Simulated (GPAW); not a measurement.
**1T-CrSe2 monolayer in an electric field**

How does 1T-CrSe2 monolayer screen a perpendicular field?

Method: GPAW, PAW setups; layer in a repeated cell with vacuum, relaxation of atoms and in-plane cell, in the first sound run; inputs show where later runs differ, in GPAW 26.7.0.

This is a report of a sequence of runs, with most program output left out.

### 1. Starting point

The cell holds 3 atoms: 2 Se and 1 Cr. Cell: a = 3.210 Å, b = 3.210 Å, c = 19.269 Å, α = 90.0°, β = 90.0°, γ = 120.0°. Vacuum lies along c.

### 2. Relaxing the atoms

Forces are removed first; all later runs use this geometry.

run.py

```python
import json
import numpy as np
from ase import Atoms
from ase.filters import FrechetCellFilter
from ase.optimize import BFGS
from gpaw import GPAW, PW

slab = Atoms(
    ['Se', 'Cr', 'Se'],
    positions=[
        [1.60500, 0.92665, 8.00000],
        [0.00000, 0.00000, 9.63436],
        [-0.00000, 1.85329, 11.26873]],
    cell=[[3.21, 0.0, 0.0], [-1.605, 2.77994, 0.0], [0.0, 0.0, 19.2687]],
    pbc=[True, True, True],
    magmoms=[0.0, 3.0, 0.0])

slab.calc = GPAW(mode=PW(600), xc='PBE', kpts={'size': (12, 12, 1), 'gamma': True},
                 occupations={'name': 'fermi-dirac', 'width': 0.05}, nbands='160%',
                 convergence={'density': 1e-05}, maxiter=200,
                 symmetry={'tolerance': 1e-3}, txt='slab.txt')
result = {}
# The in-plane cell is free; stress needs a cell that repeats along all three vectors
path = []
opt = BFGS(FrechetCellFilter(slab, mask=[1, 1, 0, 0, 0, 1]), maxstep=0.2)
opt.attach(lambda: path.append((slab.get_potential_energy(), slab.positions.tolist(), slab.get_forces().tolist())))
result['relaxed'] = bool(opt.run(fmax=0.02, steps=45))
result['path'] = path
result['cell'] = slab.cell.tolist()
print('in-plane lattice', slab.cell.cellpar().round(4)[[0, 1, 5]])
energy = slab.get_potential_energy()
fermi = slab.calc.get_fermi_level()
v = slab.calc.get_electrostatic_potential().mean((0, 1)) - fermi
n = slab.calc.get_pseudo_density().mean((0, 1))
L = slab.cell[2, 2]
z = np.arange(len(v)) * L / len(v)
low, high = slab.positions[:, 2].min(), slab.positions[:, 2].max()
below, above = np.interp([low - 5.8, high + 5.8], z, v)
slopes = [np.interp(x, z, np.gradient(v, z)) for x in (low - 5.8, high + 5.8)]
eps = np.array([[slab.calc.get_eigenvalues(k, s) for k in range(len(slab.calc.get_ibz_k_points()))]
                for s in range(slab.calc.get_number_of_spins())]) - fermi
top, bottom = eps[eps < 0].max(), eps[eps > 0].min()
dipole = slab.get_dipole_moment()[2]
print(f'energy {energy:.4f} eV, Fermi level {fermi:.4f} eV, dipole {dipole:.5f} e A')
print(f'potential 5.8 A off the faces, from the Fermi level: lower {below:.4f} eV, upper {above:.4f} eV')
print(f'slope of the potential there: lower {slopes[0]:.5f}, upper {slopes[1]:.5f} eV/A')
print(f'nearest levels on the mesh: {top:.4f} and {bottom:.4f} eV')
print('magnetic moment', round(slab.get_magnetic_moment(), 3))
result.update(energy=energy, fermi=fermi, dipole=dipole, below=below, above=above, slopes=slopes, edges=[top, bottom],
              z=z.tolist(), v=v.tolist(), n=n.tolist(), positions=slab.positions.tolist(),
              forces=slab.get_forces(apply_constraint=False).tolist(), moments=slab.get_magnetic_moments().tolist())
json.dump(result, open('result.json', 'w'))
```

Launch:

```
$ OMP_NUM_THREADS=1 OPENBLAS_NUM_THREADS=1 python run.py
```

Elapsed: 5.9 min, on 1 thread of Intel Xeon Platinum 8488C (Sapphire Rapids), shared host; peak memory 0.45 GiB.

This step gave:

```yaml
dipole_along_the_normal: 5.21e-4 e·Å
levels_nearest_the_fermi_level_on_the_mesh: -0.005548, 0.003428 eV from the Fermi level
site_moments: -0.1379, 2.402, -0.1379 μB
sum_of_the_site_moments: 2.127 μB
```

Electrostatic potential energy of an electron (without an applied field's), less the Fermi level, planar mean against z:

| z (Å) | electrostatic potential energy of an electron (without an applied field's), less the Fermi level, planar mean (eV) |
| --- | --- |
| 0 | 5.56 |
| 1 | 5.56 |
| 2 | 5.56 |
| 3 | 5.56 |
| 4 | 5.56 |
| 5 | 5.55 |
| 6 | 5.47 |
| 7 | 3.87 |
| 8 | -16.3 |
| 9 | -4.56 |
| 10 | -7.55 |
| 11 | -16.9 |
| 12 | 1.81 |
| 13 | 5.37 |
| 14 | 5.55 |
| 15 | 5.55 |
| 16 | 5.56 |
| 17 | 5.56 |
| 18 | 5.56 |
| 19 | 5.56 |

The pseudo valence density, planar mean oscillates, so the rows of the table below give means over windows of 0.95 Å about each position, cut where the curve ends. Its maxima inside the range that stand out by 2 % of the span (Å: e/Å³): 7.74: 0.355, 8.60: 0.425, 9.63: 0.488, 10.67: 0.425, 11.53: 0.355. Its minima: 8.09: 0.202, 9.12: 0.364, 10.15: 0.364, 11.18: 0.202.

The pseudo valence density, planar mean by z; means over each step:

| z (Å) | pseudo valence density, planar mean (e/Å³) |
| --- | --- |
| 4.27 | 3.7e-5 |
| 5.22 | 5.8e-4 |
| 6.17 | 0.0101 |
| 7.12 | 0.139 |
| 8.07 | 0.305 |
| 9.02 | 0.398 |
| 9.97 | 0.416 |
| 10.92 | 0.327 |
| 11.87 | 0.219 |
| 12.82 | 0.0226 |
| 13.77 | 0.00130 |
| 14.72 | 7.9e-5 |
| 15.67 | 5.2e-6 |

Site moment by atom:

| atom | site moment (μB) |
| --- | --- |
| Se1 | -0.14 |
| Cr2 | 2.40 |
| Se3 | -0.14 |

The relaxation lowered the energy of the cell by 0.254 eV (energies extrapolated to zero smearing; the optimiser's log prints free energies). The largest force left on a free atom is 0.0031 eV/Å.

### 3. Plane waves, PBE

The work function is the vacuum plateau of the electrostatic potential less the Fermi level; a dipole layer lets the two faces have plateaus of their own.

This step: GPAW, PAW setups; slab in vacuum (GPAW 26.7.0).

The cell differs from the one that the last finished run ended in (c 19.269 → 18.993 Å).

Edit run.py of step 2 so:

```diff
@@ -3,4 +3,2 @@
 from ase import Atoms
-from ase.filters import FrechetCellFilter
-from ase.optimize import BFGS
 from gpaw import GPAW, PW
@@ -10,22 +8,15 @@
     positions=[
-        [1.60500, 0.92665, 8.00000],
-        [0.00000, 0.00000, 9.63436],
-        [-0.00000, 1.85329, 11.26873]],
-    cell=[[3.21, 0.0, 0.0], [-1.605, 2.77994, 0.0], [0.0, 0.0, 19.2687]],
-    pbc=[True, True, True],
+        [1.72529, 0.99610, 8.00000],
+        [-0.00000, -0.00000, 9.49638],
+        [-0.00000, 1.99219, 10.99277]],
+    cell=[[3.45058, -0.0, 0.0], [-1.72529, 2.98829, 0.0], [0.0, 0.0, 18.9928]],
+    pbc=[True, True, False],
     magmoms=[0.0, 3.0, 0.0])
 
-slab.calc = GPAW(mode=PW(600), xc='PBE', kpts={'size': (12, 12, 1), 'gamma': True},
+slab.calc = GPAW(mode=PW(400), xc='PBE', kpts={'size': (12, 12, 1), 'gamma': True},
                  occupations={'name': 'fermi-dirac', 'width': 0.05}, nbands='160%',
                  convergence={'density': 1e-05}, maxiter=200,
+                 poissonsolver={'dipolelayer': 'xy'},
                  symmetry={'tolerance': 1e-3}, txt='slab.txt')
 result = {}
-# The in-plane cell is free; stress needs a cell that repeats along all three vectors
-path = []
-opt = BFGS(FrechetCellFilter(slab, mask=[1, 1, 0, 0, 0, 1]), maxstep=0.2)
-opt.attach(lambda: path.append((slab.get_potential_energy(), slab.positions.tolist(), slab.get_forces().tolist())))
-result['relaxed'] = bool(opt.run(fmax=0.02, steps=45))
-result['path'] = path
-result['cell'] = slab.cell.tolist()
-print('in-plane lattice', slab.cell.cellpar().round(4)[[0, 1, 5]])
 energy = slab.get_potential_energy()
```

Wall time 33 s (1 thread); peak memory 0.23 GiB.

Numbers from this step:

* dipole along the normal: -7.53e-5 e·Å
* levels nearest the Fermi level on the mesh: -0.007403, 0.004127 eV from the Fermi level
* upper work function: 5.559 eV
* lower work function: 5.553 eV
* site moments: -0.1379, 2.400, -0.1379 μB
* sum of the site moments: 2.124 μB

Table of electrostatic potential energy of an electron (without an applied field's), less the Fermi level, planar mean by z:

| z (Å) | electrostatic potential energy of an electron (without an applied field's), less the Fermi level, planar mean (eV) |
| --- | --- |
| 0.0 | 5.56 |
| 0.5 | 5.55 |
| 1.0 | 5.55 |
| 1.5 | 5.55 |
| 2.0 | 5.55 |
| 2.5 | 5.55 |
| 3.0 | 5.55 |
| 3.5 | 5.55 |
| 4.0 | 5.55 |
| 4.5 | 5.55 |
| 5.0 | 5.55 |
| 5.5 | 5.52 |
| 6.0 | 5.43 |
| 6.5 | 4.98 |
| 7.0 | 3.00 |
| 7.5 | -4.93 |
| 8.0 | -18.0 |
| 8.5 | -7.28 |
| 9.0 | -5.73 |
| 9.5 | -11.5 |
| 10.0 | -5.64 |
| 10.5 | -7.43 |
| 11.0 | -18.0 |
| 11.5 | -4.71 |
| 12.0 | 3.06 |
| 12.5 | 5.00 |
| 13.0 | 5.43 |
| 13.5 | 5.53 |
| 14.0 | 5.55 |
| 14.5 | 5.56 |
| 15.0 | 5.56 |
| 15.5 | 5.56 |
| 16.0 | 5.56 |
| 16.5 | 5.56 |
| 17.0 | 5.56 |
| 17.5 | 5.56 |
| 18.0 | 5.56 |
| 18.5 | 5.56 |

The pseudo valence density, planar mean oscillates, so the rows of the table below give means over windows of 1 Å about each position, cut where the curve ends. Its maxima inside the range that stand out by 2 % of the span (Å: e/Å³): 7.6: 0.355, 8.4: 0.426, 9.5: 0.488, 10.6: 0.426, 11.4: 0.355. Its minima: 8.0: 0.201, 8.9: 0.367, 10.1: 0.367, 11.0: 0.201.

Table of pseudo valence density, planar mean by z; means over each step:

| z (Å) | pseudo valence density, planar mean (e/Å³) |
| --- | --- |
| 4 | 2.6e-5 |
| 5 | 4.7e-4 |
| 6 | 0.00945 |
| 7 | 0.146 |
| 8 | 0.312 |
| 9 | 0.407 |
| 10 | 0.407 |
| 11 | 0.311 |
| 12 | 0.144 |
| 13 | 0.00929 |
| 14 | 4.5e-4 |
| 15 | 2.5e-5 |

The potential is flat to 5.8e-5 eV/Å where it is read, so the vacuum is wide enough.

### 4. Field on

A uniform field along the normal polarises the slab; the atoms stay fixed, so this is the electronic response alone.

Edit run.py of step 3 so:

```diff
@@ -4,2 +4,3 @@
 from gpaw import GPAW, PW
+from gpaw.external import ConstantElectricField
 
@@ -19,2 +20,3 @@
                  poissonsolver={'dipolelayer': 'xy'},
+                 external=ConstantElectricField(-0.2, [0, 0, 1]),
                  symmetry={'tolerance': 1e-3}, txt='slab.txt')
```

Wall time 1.9 min (1 thread); peak memory 0.38 GiB.

Numbers from this step:

| Property | Result |
| --- | --- |
| dipole along the normal | -0.06001 e·Å |
| levels nearest the Fermi level on the mesh | -0.006421, 0.004023 eV from the Fermi level |
| site moments | -0.1383, 2.400, -0.1375 μB |
| potential below the slab, the applied field's own ramp left out | 5.032 eV from the Fermi level |
| potential above the slab, the applied field's own ramp left out | 6.086 eV from the Fermi level |

Table of electrostatic potential energy of an electron (without an applied field's), less the Fermi level, planar mean by z:

| z (Å) | electrostatic potential energy of an electron (without an applied field's), less the Fermi level, planar mean (eV) |
| --- | --- |
| 0.0 | 5.56 |
| 0.5 | 5.03 |
| 1.0 | 5.03 |
| 1.5 | 5.03 |
| 2.0 | 5.03 |
| 2.5 | 5.03 |
| 3.0 | 5.03 |
| 3.5 | 5.03 |
| 4.0 | 5.03 |
| 4.5 | 5.03 |
| 5.0 | 5.03 |
| 5.5 | 5.01 |
| 6.0 | 4.92 |
| 6.5 | 4.49 |
| 7.0 | 2.55 |
| 7.5 | -5.30 |
| 8.0 | -18.3 |
| 8.5 | -7.47 |
| 9.0 | -5.83 |
| 9.5 | -11.5 |
| 10.0 | -5.54 |
| 10.5 | -7.23 |
| 11.0 | -17.7 |
| 11.5 | -4.33 |
| 12.0 | 3.51 |
| 12.5 | 5.49 |
| 13.0 | 5.95 |
| 13.5 | 6.05 |
| 14.0 | 6.08 |
| 14.5 | 6.08 |
| 15.0 | 6.08 |
| 15.5 | 6.09 |
| 16.0 | 6.09 |
| 16.5 | 6.09 |
| 17.0 | 6.09 |
| 17.5 | 6.09 |
| 18.0 | 6.09 |
| 18.5 | 6.09 |

The dipole is now -0.0600 e Å, against -7.5e-5 in the run without a field.

### 5. In a field

Edit run.py of step 4 so:

```diff
@@ -20,3 +20,3 @@
                  poissonsolver={'dipolelayer': 'xy'},
-                 external=ConstantElectricField(-0.2, [0, 0, 1]),
+                 external=ConstantElectricField(-0.1, [0, 0, 1]),
                  symmetry={'tolerance': 1e-3}, txt='slab.txt')
```

It took 1.9 min on 1 thread; peak memory 0.38 GiB.

Numbers from this step:

| Item | Value |
| --- | --- |
| dipole along the normal | -0.03000 e·Å |
| levels nearest the Fermi level on the mesh | -0.006439, 0.004081 eV from the Fermi level |
| site moments | -0.1381, 2.400, -0.1377 μB |
| sum of the site moments | 2.125 μB |
| potential below the slab, the applied field's own ramp left out | 5.294 eV from the Fermi level |
| potential above the slab, the applied field's own ramp left out | 5.820 eV from the Fermi level |

Electrostatic potential energy of an electron (without an applied field's), less the Fermi level, planar mean against z:

| z (Å) | electrostatic potential energy of an electron (without an applied field's), less the Fermi level, planar mean (eV) |
| --- | --- |
| 0 | 5.56 |
| 1 | 5.29 |
| 2 | 5.29 |
| 3 | 5.29 |
| 4 | 5.29 |
| 5 | 5.29 |
| 6 | 5.17 |
| 7 | 2.78 |
| 8 | -18.2 |
| 9 | -5.78 |
| 10 | -5.59 |
| 11 | -17.8 |
| 12 | 3.29 |
| 13 | 5.69 |
| 14 | 5.81 |
| 15 | 5.82 |
| 16 | 5.82 |
| 17 | 5.82 |
| 18 | 5.82 |

The dipole is now -0.0300 e Å, against -7.5e-5 in the run without a field.

### 6. Field on

Edit run.py of step 5 so:

```diff
@@ -20,3 +20,3 @@
                  poissonsolver={'dipolelayer': 'xy'},
-                 external=ConstantElectricField(-0.1, [0, 0, 1]),
+                 external=ConstantElectricField(-0.05, [0, 0, 1]),
                  symmetry={'tolerance': 1e-3}, txt='slab.txt')
```

It took 1.9 min on 1 thread; peak memory 0.38 GiB.

### 7. Field on

Edit run.py of step 6 so:

```diff
@@ -20,3 +20,3 @@
                  poissonsolver={'dipolelayer': 'xy'},
-                 external=ConstantElectricField(-0.05, [0, 0, 1]),
+                 external=ConstantElectricField(0.05, [0, 0, 1]),
                  symmetry={'tolerance': 1e-3}, txt='slab.txt')
```

It took 1.9 min on 1 thread; peak memory 0.39 GiB.

Electrostatic potential energy of an electron (without an applied field's), less the Fermi level, planar mean against z:

| z (Å) | electrostatic potential energy of an electron (without an applied field's), less the Fermi level, planar mean (eV) |
| --- | --- |
| 0.0 | 5.56 |
| 0.5 | 5.69 |
| 1.0 | 5.69 |
| 1.5 | 5.69 |
| 2.0 | 5.69 |
| 2.5 | 5.69 |
| 3.0 | 5.69 |
| 3.5 | 5.69 |
| 4.0 | 5.69 |
| 4.5 | 5.69 |
| 5.0 | 5.68 |
| 5.5 | 5.66 |
| 6.0 | 5.56 |
| 6.5 | 5.11 |
| 7.0 | 3.12 |
| 7.5 | -4.83 |
| 8.0 | -18.0 |
| 8.5 | -7.23 |
| 9.0 | -5.71 |
| 9.5 | -11.5 |
| 10.0 | -5.66 |
| 10.5 | -7.48 |
| 11.0 | -18.1 |
| 11.5 | -4.80 |
| 12.0 | 2.95 |
| 12.5 | 4.87 |
| 13.0 | 5.30 |
| 13.5 | 5.40 |
| 14.0 | 5.42 |
| 14.5 | 5.42 |
| 15.0 | 5.42 |
| 15.5 | 5.42 |
| 16.0 | 5.42 |
| 16.5 | 5.42 |
| 17.0 | 5.42 |
| 17.5 | 5.42 |
| 18.0 | 5.42 |
| 18.5 | 5.42 |

### 8. Field on

Edit run.py of step 7 so:

```diff
@@ -20,3 +20,3 @@
                  poissonsolver={'dipolelayer': 'xy'},
-                 external=ConstantElectricField(0.05, [0, 0, 1]),
+                 external=ConstantElectricField(0.1, [0, 0, 1]),
                  symmetry={'tolerance': 1e-3}, txt='slab.txt')
```

Elapsed: 1.9 min, on 1 thread; peak memory 0.38 GiB.

Electrostatic potential energy of an electron (without an applied field's), less the Fermi level, planar mean against z:

| z (Å) | electrostatic potential energy of an electron (without an applied field's), less the Fermi level, planar mean (eV) |
| --- | --- |
| 0.0 | 5.56 |
| 0.5 | 5.82 |
| 1.0 | 5.82 |
| 1.5 | 5.82 |
| 2.0 | 5.82 |
| 2.5 | 5.82 |
| 3.0 | 5.82 |
| 3.5 | 5.82 |
| 4.0 | 5.82 |
| 4.5 | 5.82 |
| 5.0 | 5.81 |
| 5.5 | 5.79 |
| 6.0 | 5.69 |
| 6.5 | 5.23 |
| 7.0 | 3.23 |
| 7.5 | -4.73 |
| 8.0 | -17.9 |
| 8.5 | -7.18 |
| 9.0 | -5.69 |
| 9.5 | -11.5 |
| 10.0 | -5.69 |
| 10.5 | -7.53 |
| 11.0 | -18.1 |
| 11.5 | -4.90 |
| 12.0 | 2.83 |
| 12.5 | 4.75 |
| 13.0 | 5.17 |
| 13.5 | 5.27 |
| 14.0 | 5.29 |
| 14.5 | 5.29 |
| 15.0 | 5.29 |
| 15.5 | 5.29 |
| 16.0 | 5.29 |
| 16.5 | 5.29 |
| 17.0 | 5.29 |
| 17.5 | 5.29 |
| 18.0 | 5.29 |
| 18.5 | 5.29 |

The dipole is now 0.0300 e Å, against -7.5e-5 in the run without a field.

### 9. In a field

Edit run.py of step 8 so:

```diff
@@ -20,3 +20,3 @@
                  poissonsolver={'dipolelayer': 'xy'},
-                 external=ConstantElectricField(0.1, [0, 0, 1]),
+                 external=ConstantElectricField(0.2, [0, 0, 1]),
                  symmetry={'tolerance': 1e-3}, txt='slab.txt')
```

Elapsed: 2 min, on 1 thread; peak memory 0.38 GiB.

Electrostatic potential energy of an electron (without an applied field's), less the Fermi level, planar mean against z:

| z (Å) | electrostatic potential energy of an electron (without an applied field's), less the Fermi level, planar mean (eV) |
| --- | --- |
| 0.0 | 5.56 |
| 0.5 | 6.09 |
| 1.0 | 6.09 |
| 1.5 | 6.09 |
| 2.0 | 6.09 |
| 2.5 | 6.09 |
| 3.0 | 6.09 |
| 3.5 | 6.09 |
| 4.0 | 6.08 |
| 4.5 | 6.08 |
| 5.0 | 6.08 |
| 5.5 | 6.05 |
| 6.0 | 5.95 |
| 6.5 | 5.48 |
| 7.0 | 3.46 |
| 7.5 | -4.54 |
| 8.0 | -17.7 |
| 8.5 | -7.09 |
| 9.0 | -5.64 |
| 9.5 | -11.5 |
| 10.0 | -5.74 |
| 10.5 | -7.62 |
| 11.0 | -18.3 |
| 11.5 | -5.09 |
| 12.0 | 2.61 |
| 12.5 | 4.50 |
| 13.0 | 4.92 |
| 13.5 | 5.01 |
| 14.0 | 5.03 |
| 14.5 | 5.03 |
| 15.0 | 5.03 |
| 15.5 | 5.03 |
| 16.0 | 5.03 |
| 16.5 | 5.03 |
| 17.0 | 5.03 |
| 17.5 | 5.03 |
| 18.0 | 5.03 |
| 18.5 | 5.03 |

The dipole is now 0.0600 e Å, against -7.5e-5 in the run without a field.

### 10. In a field

Edit run.py of step 9 so:

```diff
@@ -20,3 +20,3 @@
                  poissonsolver={'dipolelayer': 'xy'},
-                 external=ConstantElectricField(0.2, [0, 0, 1]),
+                 external=ConstantElectricField(0.3, [0, 0, 1]),
                  symmetry={'tolerance': 1e-3}, txt='slab.txt')
```

The job ended after 2.2 min (1 thread; peak memory 0.38 GiB).

Electrostatic potential energy of an electron (without an applied field's), less the Fermi level, planar mean against z:

z (Å), electrostatic potential energy of an electron (without an applied field's), less the Fermi level, planar mean (eV) and a bar from the least value:
```
      0.0        5.6 #############################
      0.5        6.4 ##############################
      1.0        6.4 ##############################
      1.5        6.4 ##############################
      2.0        6.4 ##############################
      2.5        6.4 ##############################
      3.0        6.4 ##############################
      3.5        6.4 ##############################
      4.0        6.4 ##############################
      4.5        6.3 ##############################
      5.0        6.3 ##############################
      5.5        6.3 ##############################
      6.0        6.2 ##############################
      6.5        5.7 #############################
      7.0        3.7 ###########################
      7.5       -4.4 #################
      8.0      -17.6 #
      8.5       -7.0 ##############
      9.0       -5.6 ################
      9.5      -11.5 ########
     10.0       -5.8 ###############
     10.5       -7.7 #############
     11.0      -18.4 
     11.5       -5.3 ################
     12.0        2.4 #########################
     12.5        4.3 ###########################
     13.0        4.7 ############################
     13.5        4.7 ############################
     14.0        4.8 ############################
     14.5        4.8 ############################
     15.0        4.8 ############################
     15.5        4.8 ############################
     16.0        4.8 ############################
     16.5        4.8 ############################
     17.0        4.8 ############################
     17.5        4.8 ############################
     18.0        4.8 ############################
     18.5        4.8 ############################
```

The dipole is now 0.0900 e Å, against -7.5e-5 in the run without a field.

### 11. The series

The members are put on one axis.

This step: induced dipole against applied field (GPAW 26.7.0).

Table of dipole along the normal by field:

| field (V/Å) | dipole along the normal (e·Å) |
| --- | --- |
| -0.200 | -0.0600 |
| -0.100 | -0.0300 |
| -0.050 | -0.0150 |
| 0.000 | -7.5e-5 |
| 0.050 | 0.0150 |
| 0.100 | 0.0300 |
| 0.200 | 0.0600 |
| 0.300 | 0.0900 |

### 12. Summary of results

| Property | Result |
| --- | --- |
| work function, upper and lower face | 5.559 and 5.553 eV |
| dipole along the normal | -7.5e-5 e Å, near the numerical noise |
| induced dipole per field | 0.300 e Å per V/Å |
| out-of-plane polarisability per area, α/(ε0 A) | 5.27 Å |

**Reading.** The field induces 0.300 e Å per V/Å, a polarisable thickness α/(ε0 A) of 5.27 Å beside 2.99 Å between the outermost nuclei. A perfect conductor would give the distance between its two image planes; a dielectric of thickness t gives t(1 - 1/ε). The induced dipole is linear in the field over this range. The starting lattice was a guess from atomic radii; the relaxation moved it by 7 %. One magnetic start was tried; another order may lie lower. The layer's cell and atoms come from the relaxation; spin-orbit coupling and temperature are left out.

[Logs are printed without paths, hosts, clocks, repeated set-up lines and the standing remarks that a program may print on its own settings, such as how far it seeks lower states.]

[Hosts, paths, dates, database ids (printed as entryN), source tags and the programs' standing remarks are cut or masked in the printed files.]
